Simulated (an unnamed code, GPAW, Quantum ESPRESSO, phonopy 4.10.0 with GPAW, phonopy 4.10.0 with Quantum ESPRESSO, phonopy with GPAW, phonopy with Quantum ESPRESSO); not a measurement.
# RbZnBr3 (Pm-3m): converging finite-displacement phonons

Aim: how the phonons of RbZnBr3 (Pm-3m) from displaced cells move with one setting.

Program: Quantum ESPRESSO 7.5. Level of theory: DFT PBE, scalar-relativistic, plane waves, JTH PAW pseudopotentials (first level). Results are calculated unless marked as measured.

This is a report of a sequence of runs, with most program output left out.

The structure was built from a prototype and need not be the compound's stable phase.

## (1) Starting point

The structure is cubic, space group Pm-3m (No. 221). The conventional cell has a = 5.238 Å, b = 5.238 Å, c = 5.238 Å, α = 90.00°, β = 90.00°, γ = 90.00°. Nearest to Rb lie 12 Br at 3.70 Å. Zn has 6 Br at 2.62 Å nearest. Nearest to Br lie 2 Zn at 2.62 Å and 4 Rb at 3.70 Å. Farther neighbours and most contacts between anions are not listed.

## (2) A first look

A cheap run with smearing and empty bands tells whether the crystal has a gap, which sets the smearing width and the k meshes later on.

This step: DFT PBE, scalar-relativistic, plane waves, PAW; PAW set soft_1 (unnamed code).

input.yaml reads:

```yaml
crystal:
  lattice:
    - [5.238, 0.0, 0.0]
    - [0.0, 5.238, 0.0]
    - [0.0, 0.0, 5.238]
  atoms:
    - { symbol: Rb, position: [0.0, 0.0, 0.0] }
    - { symbol: Zn, position: [0.5, 0.5, 0.5] }
    - { symbol: Br, position: [0.5, 0.5, 0.0] }
    - { symbol: Br, position: [0.5, 0.0, 0.5] }
    - { symbol: Br, position: [0.0, 0.5, 0.5] }
kpoints:
  mp_grid: { grid: [4, 4, 4] }
hamiltonian:
  xc: pbe
  pseudopotentials: { kind: paw, paw: { folder: soft_1 } }
scf:
  occupations: { method: gaussian, width: 0.1 }
output:
  forces: true
  stress: true
  eigenvalues: true
```

Run with:

```console
> dft run input.yaml --threads 4 --pin off --max-ram 9216MiB --backend cpu --events-out ev --progress --plain --runs-dir out
```

Wall time 0.87 s (4 threads of Arm Neoverse V2, shared host); peak memory 0.41 GiB; 3 s of CPU time.

Numbers from this step:

```
pressure          : 1.495 GPa
volume per atom   : 28.74 Å³
gap on the k-mesh : 0.2129 eV
```

A gap of 0.21 eV on this mesh is too small to trust, so smearing is kept; the start stands at 1.5 GPa.

## (3) Relaxing the cell, Quantum ESPRESSO PBE

A level has its own equilibrium cell, which is sought here; levels that aren't relaxed below take the first one's cell. Plane waves with JTH PAW potentials: the basis doesn't move with the atoms and converges with the cutoff.

This step: DFT PBE, scalar-relativistic, plane waves, JTH PAW pseudopotentials (Quantum ESPRESSO 7.5).

relax.py reads:

```python
import os
import numpy as np
from ase.io import read, write
from ase.calculators.espresso import Espresso, EspressoProfile
from ase.constraints import FixSymmetry
from ase.optimize import BFGS
from ase.filters import FrechetCellFilter

def calculator(label):
    return Espresso(profile=EspressoProfile(command='mpirun -n 4 pw.x -nk 4', pseudo_dir=os.path.abspath('pseudo')), directory=label,
                    pseudopotentials={'Rb': 'Rb.upf', 'Zn': 'Zn.upf', 'Br': 'Br.upf'}, kpts=(6, 6, 6),
                    input_data=dict(ecutwfc=68.0, ecutrho=340.0, occupations='smearing', smearing='fd', degauss=0.00735, conv_thr=1e-10,
                                    mixing_beta=0.7, electron_maxstep=200, tprnfor=True, tstress=True, disk_io='none'))

atoms = read('POSCAR')
atoms.set_constraint(FixSymmetry(atoms, symprec=1e-3))
atoms.calc = calculator('relax')
opt = BFGS(FrechetCellFilter(atoms), trajectory='relax.traj')
if not opt.run(fmax=0.002, steps=80):
    raise RuntimeError('relaxation not converged')
print('cell', atoms.cell.cellpar().round(4), 'volume per atom', round(atoms.get_volume() / len(atoms), 4))
```

POSCAR reads:

```
Rb Zn Br
 1.0000000000000000
     5.2380000000000004    0.0000000000000000    0.0000000000000000
     0.0000000000000000    5.2380000000000004    0.0000000000000000
     0.0000000000000000    0.0000000000000000    5.2380000000000004
 Rb  Zn  Br 
   1   1   3
Direct
  0.0000000000000000  0.0000000000000000  0.0000000000000000
  0.5000000000000000  0.5000000000000000  0.5000000000000000
  0.5000000000000000  0.5000000000000000  0.0000000000000000
  0.5000000000000000  0.0000000000000000  0.5000000000000000
  0.0000000000000000  0.5000000000000000  0.5000000000000000
```

Run with:

```console
> python relax.py
```

The steps of the relaxation:

```tsv
step	energy less that of the first step (eV)	volume (Å³)
1	0.0000	143.71
2	-0.0031	144.05
3	-0.0332	149.98
4	-0.0337	150.84
```

```tsv
conventional cell, symmetrised	before	after	change
a (Å)	5.238	5.323	+1.6 %
b (Å)	5.238	5.323	+1.6 %
c (Å)	5.238	5.323	+1.6 %
volume (Å³/atom)	28.74	30.17	+5.0 %
```

The relaxed structure:

```cif
data_structure
_symmetry_space_group_name_H-M 'P 1'
_symmetry_Int_Tables_number 1
_cell_length_a 5.3232
_cell_length_b 5.3232
_cell_length_c 5.3232
_cell_angle_alpha 90.000
_cell_angle_beta 90.000
_cell_angle_gamma 90.000
_cell_volume 150.84
loop_
_atom_site_label
_atom_site_type_symbol
_atom_site_fract_x
_atom_site_fract_y
_atom_site_fract_z
_atom_site_occupancy
Rb1 Rb 0.00000 0.00000 0.00000 1
Zn2 Zn 0.50000 0.50000 0.50000 1
Br3 Br 0.50000 0.50000 0.00000 1
Br4 Br 0.50000 0.00000 0.50000 1
Br5 Br 0.00000 0.50000 0.50000 1
```

Numbers from this step:

```
volume per atom : 30.17 Å³
```

The cutoff is raised for this step, since the stress converges more slowly than the forces and a low one would shrink the cell.

## (4) Forces on displaced atoms, Quantum ESPRESSO PBE (own cell)

At the zone centre all cells move alike, so single atoms of the unit cell are moved, by 0.02 Å along the few directions that symmetry leaves unlike. A plane-wave run of another program serves as the yardstick of the series.

forces.py reads:

```python
import os
import numpy as np
from ase.io import read, write
from ase.calculators.espresso import Espresso, EspressoProfile
from glob import glob

def calculator(label):
    return Espresso(profile=EspressoProfile(command='mpirun -n 4 pw.x -nk 4', pseudo_dir=os.path.abspath('pseudo')), directory=label,
                    pseudopotentials={'Rb': 'Rb.upf', 'Zn': 'Zn.upf', 'Br': 'Br.upf'}, kpts=(6, 6, 6),
                    input_data=dict(ecutwfc=50.0, ecutrho=250.0, occupations='smearing', smearing='fd', degauss=0.00735, conv_thr=1e-10,
                                    mixing_beta=0.7, electron_maxstep=200, tprnfor=True, tstress=False, disk_io='none'))

forces = []
for name in sorted(glob('POSCAR-*')):
    atoms = read(name, format='vasp')
    atoms.calc = calculator(name.replace('POSCAR', 'disp'))
    forces.append(atoms.get_forces())
    print(name, 'energy', round(atoms.get_potential_energy(), 6), 'eV  largest force', round(float(abs(forces[-1]).max()), 5), 'eV/A', flush=True)
np.save('forces.npy', np.array(forces))
```

POSCAR reads:

```
Rb Zn Br
 1.0000000000000000
     5.3232223000000003    0.0000000000000000    0.0000000000000000
     0.0000000000000000    5.3232223000000003    0.0000000000000000
     0.0000000000000000    0.0000000000000000    5.3232223000000003
 Rb  Zn  Br 
   1   1   3
Direct
  0.0000000000000000  0.0000000000000000  0.0000000000000000
  0.5000000000000000  0.5000000000000000  0.5000000000000000
  0.5000000000000000  0.5000000000000000  0.0000000000000000
  0.5000000000000000  0.0000000000000000  0.5000000000000000
  0.0000000000000000  0.5000000000000000  0.5000000000000000
```

displace.py reads:

```python
import phonopy
from phonopy.interface.calculator import read_crystal_structure, write_supercells_with_displacements

cell, info = read_crystal_structure('POSCAR', interface_mode='vasp')
ph = phonopy.Phonopy(cell, supercell_matrix=[1, 1, 1], primitive_matrix='P')
ph.generate_displacements(distance=0.02)
write_supercells_with_displacements('vasp', ph.supercell, ph.supercells_with_displacements)
ph.save('phonopy_disp.yaml')
print(len(ph.supercells_with_displacements), 'displaced supercells of', len(ph.supercell), 'atoms')
```

Run with:

```console
> python displace.py
> python forces.py
```

The largest force components lie between 0.010 and 0.040 eV/Å. The forces are taken at 50 Ry, well under the cutoff of the relaxation, so they carry a larger basis error.

## (5) From forces to phonons, Quantum ESPRESSO PBE (own cell)

Forces over shifts give the constants, symmetry fills in the rest, and the drift of the forces is removed so that the acoustic modes vanish at Γ.

phonons.py reads:

```python
import numpy as np
import phonopy

ph = phonopy.load('phonopy_disp.yaml', produce_fc=False, is_nac=False)
f = np.load('forces.npy')
ph.forces = f - f.mean(axis=1, keepdims=True)
ph.produce_force_constants()
ph.symmetrize_force_constants()
ph.run_qpoints([[0, 0, 0]])
print('THz', np.round(ph.qpoints.frequencies[0], 3))
ph.set_irreps([0, 0, 0], degeneracy_tolerance=0.05)
ph.show_irreps()
```

Run with:

```console
> python phonons.py
```

Numbers from this step:

- highest optical zone-centre mode (no LO-TO term): 115.5 cm⁻¹
- lowest optical zone-centre mode: -26.34 cm⁻¹

No LO-TO term; unit eigenvectors of the mass-weighted matrix. The modes at Γ (shares of kinetic energy by element, %) (negative means imaginary):

```tsv
mode	frequency (cm⁻¹)	Rb %	Zn %	Br %
1	-26.3	0	75	25
2	-26.3	0	75	25
3	-26.3	0	75	25
4	0.0	22	17	61
5	0.0	22	17	61
6	0.0	22	17	61
7	50.4	0	0	100
8	50.4	0	0	100
9	50.4	0	0	100
10	50.5	78	4	18
11	50.5	78	4	18
12	50.5	78	4	18
13	115.5	0	4	96
14	115.5	0	4	96
15	115.5	0	4	96
```

Displacements in mode 3 (-26.3 cm⁻¹), the largest set to 1:
```
Rb1  0.00  0.00  0.00
Zn2  0.00  0.27  1.00
Br3  0.00 -0.10 -0.10
Br4  0.00 -0.03 -0.36
Br5  0.00 -0.10 -0.36
```

Displacements in mode 15 (115.5 cm⁻¹), the largest set to 1:
```
Rb1  0.00  0.06 -0.03
Zn2  0.00 -0.25  0.10
Br3  0.00 -0.43 -0.40
Br4  0.00  1.00  0.17
Br5  0.00 -0.43  0.17
```

The lowest optical mode at Γ is imaginary, 26i cm⁻¹.

## (6) Displaced cells, k mesh 8×8×8

Forces are sums over the zone, so the k mesh is scanned at a fixed cell. Atomic orbitals (sz(dzp)) on a grid make a smaller and less complete basis than plane waves.

This step: DFT PBE, scalar-relativistic, numerical atomic orbitals (sz(dzp)), GPAW PAW setups (GPAW 26.7.0).

forces.py reads:

```python
import os
import numpy as np
from ase.io import read, write
from gpaw import GPAW, FermiDirac
from glob import glob
from ase.parallel import parprint, world

def calculator(label):
    return GPAW(mode='lcao', basis='sz(dzp)', h=0.14, xc='PBE', kpts={'size': (8, 8, 8), 'gamma': True},
                occupations=FermiDirac(0.1), convergence={'density': 1e-7}, maxiter=200, txt=label + '.txt')

forces = []
for name in sorted(glob('POSCAR-*')):
    atoms = read(name, format='vasp')
    atoms.calc = calculator(name.replace('POSCAR', 'disp'))
    forces.append(atoms.get_forces())
    parprint(name, 'energy', round(atoms.get_potential_energy(), 6), 'eV  largest force', round(float(abs(forces[-1]).max()), 5), 'eV/A', flush=True)
if world.rank == 0:
    np.save('forces.npy', np.array(forces))
```

POSCAR is that of step 4.

displace.py is that of step 4.

Run with:

```console
> python displace.py
> mpirun -n 4 gpaw python forces.py
```

The run was cut off at its time limit.

The time allotted to this level ran out, so this level gives no phonons.

## (7) Displaced cells, k mesh 2×2×2

forces.py: that of step 6 with these lines changed.

```diff
@@ -8,3 +8,3 @@
 def calculator(label):
-    return GPAW(mode='lcao', basis='sz(dzp)', h=0.14, xc='PBE', kpts={'size': (8, 8, 8), 'gamma': True},
+    return GPAW(mode='lcao', basis='sz(dzp)', h=0.14, xc='PBE', kpts={'size': (2, 2, 2), 'gamma': True},
                 occupations=FermiDirac(0.1), convergence={'density': 1e-7}, maxiter=200, txt=label + '.txt')
```

POSCAR is that of step 6.

displace.py is that of step 6.

The largest force components lie between 0.018 and 0.070 eV/Å.

## (8) From forces to phonons, k mesh 2×2×2

phonons.py is that of step 5.

Run with:

```console
> python phonons.py
```

The highest optical mode goes from 116 cm⁻¹ in the first run to 159 cm⁻¹ in the same cell. The imaginary modes of the first level are gone.

## (9) The two compared: Quantum ESPRESSO PBE JTH PAW 50 (own cell) and GPAW PBE sz(dzp), k 2x2x2

Modes are matched by rank at each shared wavevector, so modes of unlike symmetry can be paired where their order differs.

Worked out from the results:

```
root-mean-square difference : 37.62 cm⁻¹
largest difference          : 59.78 cm⁻¹
```

Mode numbers are those of the first run; the acoustic modes at Γ are left out. Frequencies side by side, by row:

```tsv
q (reciprocal lattice)	mode	Quantum ESPRESSO PBE JTH PAW 50 (own cell) (cm⁻¹)	GPAW PBE sz(dzp), k 2x2x2 (cm⁻¹)
0 0 0	1	-26.34	33.44
0 0 0	2	-26.34	33.44
0 0 0	3	-26.34	33.44
0 0 0	7	50.43	41.73
0 0 0	8	50.43	41.73
0 0 0	9	50.43	41.73
0 0 0	10	50.55	59.98
0 0 0	11	50.55	59.98
0 0 0	12	50.55	59.98
0 0 0	13	115.5	159.4
0 0 0	14	115.5	159.4
0 0 0	15	115.5	159.4
```

The largest difference on the solved modes is 59.8 cm⁻¹, 52 % of the first level's highest frequency, between 26i and 33 cm⁻¹ as paired by rank.

## (10) Displaced cells, k mesh 3×3×3

forces.py: that of step 7 with these lines changed.

```diff
@@ -8,3 +8,3 @@
 def calculator(label):
-    return GPAW(mode='lcao', basis='sz(dzp)', h=0.14, xc='PBE', kpts={'size': (2, 2, 2), 'gamma': True},
+    return GPAW(mode='lcao', basis='sz(dzp)', h=0.14, xc='PBE', kpts={'size': (3, 3, 3), 'gamma': True},
                 occupations=FermiDirac(0.1), convergence={'density': 1e-7}, maxiter=200, txt=label + '.txt')
```

POSCAR is that of step 7.

displace.py is that of step 7.

Run with:

```console
> python displace.py
> mpirun -n 4 gpaw python forces.py
```

The largest force components lie between 0.019 and 0.071 eV/Å.

## (11) From forces to phonons, k mesh 3×3×3

phonons.py is that of step 8.

Run with:

```console
> python phonons.py
```

The highest optical mode goes from 116 cm⁻¹ in the first run to 158 cm⁻¹ in the same cell. The imaginary modes of the first level are gone.

## (12) Side by side: Quantum ESPRESSO PBE JTH PAW 50 (own cell) and GPAW PBE sz(dzp), k 3x3x3

Modes are paired by rank here, not by symmetry.

Numbers from this step:

```
root-mean-square difference : 40.24 cm⁻¹
largest difference          : 66.87 cm⁻¹
```

Mode numbers are those of the first run; the acoustic modes at Γ are left out. Frequencies side by side, by row:

```tsv
q (reciprocal lattice)	mode	Quantum ESPRESSO PBE JTH PAW 50 (own cell) (cm⁻¹)	GPAW PBE sz(dzp), k 3x3x3 (cm⁻¹)
0 0 0	1	-26.34	40.53
0 0 0	2	-26.34	40.53
0 0 0	3	-26.34	40.53
0 0 0	7	50.43	41.9
0 0 0	8	50.43	41.9
0 0 0	9	50.43	41.9
0 0 0	10	50.55	61.44
0 0 0	11	50.55	61.44
0 0 0	12	50.55	61.44
0 0 0	13	115.5	158.1
0 0 0	14	115.5	158.1
0 0 0	15	115.5	158.1
```

The largest difference on the solved modes is 66.9 cm⁻¹, 58 % of the first level's highest frequency, between 26i and 41 cm⁻¹ as paired by rank.

## (13) Displaced cells, k mesh 4×4×4

forces.py: that of step 10 with these lines changed.

```diff
@@ -8,3 +8,3 @@
 def calculator(label):
-    return GPAW(mode='lcao', basis='sz(dzp)', h=0.14, xc='PBE', kpts={'size': (3, 3, 3), 'gamma': True},
+    return GPAW(mode='lcao', basis='sz(dzp)', h=0.14, xc='PBE', kpts={'size': (4, 4, 4), 'gamma': True},
                 occupations=FermiDirac(0.1), convergence={'density': 1e-7}, maxiter=200, txt=label + '.txt')
```

POSCAR is that of step 10.

displace.py is that of step 10.

Run with:

```console
> python displace.py
> mpirun -n 4 gpaw python forces.py
```

The largest force components lie between 0.019 and 0.070 eV/Å.

## (14) From forces to phonons, k mesh 4×4×4

phonons.py is that of step 11.

Run with:

```console
> python phonons.py
```

The highest optical mode goes from 116 cm⁻¹ in the first run to 157 cm⁻¹ in the same cell. The imaginary modes of the first level are gone.

## (15) Side by side: Quantum ESPRESSO PBE JTH PAW 50 (own cell) and GPAW PBE sz(dzp), k 4x4x4

Numbers from this step:

```
root-mean-square difference : 39.75 cm⁻¹
largest difference          : 66.11 cm⁻¹
```

Mode numbers are those of the first run; the acoustic modes at Γ are left out. Frequencies side by side, by row:

```tsv
q (reciprocal lattice)	mode	Quantum ESPRESSO PBE JTH PAW 50 (own cell) (cm⁻¹)	GPAW PBE sz(dzp), k 4x4x4 (cm⁻¹)
0 0 0	1	-26.34	39.77
0 0 0	2	-26.34	39.77
0 0 0	3	-26.34	39.77
0 0 0	7	50.43	40.87
0 0 0	8	50.43	40.87
0 0 0	9	50.43	40.87
0 0 0	10	50.55	61.25
0 0 0	11	50.55	61.25
0 0 0	12	50.55	61.25
0 0 0	13	115.5	157.3
0 0 0	14	115.5	157.3
0 0 0	15	115.5	157.3
```

The largest difference on the solved modes is 66.1 cm⁻¹, 57 % of the first level's highest frequency, between 26i and 40 cm⁻¹ as paired by rank.

## (16) Forces on displaced atoms, k mesh 6×6×6

forces.py: that of step 13 with these lines changed.

```diff
@@ -8,3 +8,3 @@
 def calculator(label):
-    return GPAW(mode='lcao', basis='sz(dzp)', h=0.14, xc='PBE', kpts={'size': (4, 4, 4), 'gamma': True},
+    return GPAW(mode='lcao', basis='sz(dzp)', h=0.14, xc='PBE', kpts={'size': (6, 6, 6), 'gamma': True},
                 occupations=FermiDirac(0.1), convergence={'density': 1e-7}, maxiter=200, txt=label + '.txt')
```

POSCAR is that of step 13.

displace.py is that of step 13.

Run with:

```console
> python displace.py
> mpirun -n 4 gpaw python forces.py
```

The largest force components lie between 0.019 and 0.068 eV/Å.

## (17) From forces to phonons, k mesh 6×6×6

phonons.py is that of step 14.

Run with:

```console
> python phonons.py
```

The highest optical mode goes from 116 cm⁻¹ in the first run to 154 cm⁻¹ in the same cell. The imaginary modes of the first level are gone.

## (18) The two compared: Quantum ESPRESSO PBE JTH PAW 50 (own cell) and GPAW PBE sz(dzp), k 6x6x6

Numbers from this step:

| Quantity | Value |
| --- | --- |
| root-mean-square difference | 37.74 cm⁻¹ |
| largest difference | 62.74 cm⁻¹ |

Mode numbers are those of the first run; the acoustic modes at Γ are left out. Frequencies side by side, by row:

```tsv
q (reciprocal lattice)	mode	Quantum ESPRESSO PBE JTH PAW 50 (own cell) (cm⁻¹)	GPAW PBE sz(dzp), k 6x6x6 (cm⁻¹)
0 0 0	1	-26.34	36.4
0 0 0	2	-26.34	36.4
0 0 0	3	-26.34	36.4
0 0 0	7	50.43	38.64
0 0 0	8	50.43	38.64
0 0 0	9	50.43	38.64
0 0 0	10	50.55	61.18
0 0 0	11	50.55	61.18
0 0 0	12	50.55	61.18
0 0 0	13	115.5	154.4
0 0 0	14	115.5	154.4
0 0 0	15	115.5	154.4
```

The largest difference on the solved modes is 62.7 cm⁻¹, 54 % of the first level's highest frequency, between 26i and 36 cm⁻¹ as paired by rank.

## (19) All levels side by side

Results are set side by side.

Optical modes at the zone centre, no LO-TO term. Levels:

```tsv
level	volume (Å³/atom)	highest (cm⁻¹)	median (cm⁻¹)	lowest optical (cm⁻¹)	imaginary modes
Quantum ESPRESSO PBE JTH PAW 50 (own cell)	30.17	115.5	50.5	-26.3	3
GPAW PBE sz(dzp), k 2x2x2	30.17	159.4	50.9	33.4	0
GPAW PBE sz(dzp), k 3x3x3	30.17	158.1	51.7	40.5	0
GPAW PBE sz(dzp), k 4x4x4	30.17	157.3	51.1	39.8	0
GPAW PBE sz(dzp), k 6x6x6	30.17	154.4	49.9	36.4	0
```

The highest mode spans 115.5 to 159.4 cm⁻¹ over the rows.

## (20) Outcome

| Item | Value |
| --- | --- |
| space group after relaxation | Pm-3m |
| highest and lowest optical mode, Quantum ESPRESSO PBE JTH PAW 50 (own cell) | 116 and -26 cm⁻¹ |
| highest and lowest optical mode, GPAW PBE sz(dzp), k 2x2x2 | 159 and 33 cm⁻¹ |
| highest and lowest optical mode, GPAW PBE sz(dzp), k 3x3x3 | 158 and 40 cm⁻¹ |
| highest and lowest optical mode, GPAW PBE sz(dzp), k 4x4x4 | 157 and 40 cm⁻¹ |
| highest and lowest optical mode, GPAW PBE sz(dzp), k 6x6x6 | 154 and 36 cm⁻¹ |
| highest optical zone-centre mode (no LO-TO term) (first level) | 115.5 cm⁻¹ |

In words: No other member holds the modes within 1 cm⁻¹ of k 2x2x2; the nearest moves one by 5.0 cm⁻¹, so the series doesn't show convergence. Against the plane-wave reference k 2x2x2 misses by 33 % of its highest frequency (root mean square), an offset that the series doesn't resolve (program, basis, potentials). With Quantum ESPRESSO PBE the optical modes of RbZnBr3 at the zone centre run from 26i to 116 cm⁻¹, so the structure is a saddle point at this level. Without the LO-TO term the highest polar mode is the transverse one. Only Quantum ESPRESSO PBE JTH PAW 50 (own cell) has imaginary modes at the zone centre. All members share one cell. These are harmonic frequencies at zero temperature: anharmonic shifts and linewidths and thermal expansion are left out. The structure is a hypothetical one, built on a prototype. The electrons are smeared by 0.1 eV in the forces, which acts like an electron temperature; in a metal or semimetal, modes can move by several per cent with it and with the k mesh.

[Host names and launcher messages were left out of these logs when they were recorded.]

[Logs are printed without paths, hosts, clocks, repeated set-up lines and the standing remarks that a program may print on its own settings, such as how far it seeks lower states.]

[Hosts, paths, dates, database ids (printed as entryN), source tags and the programs' standing remarks are cut or masked in the printed files.]
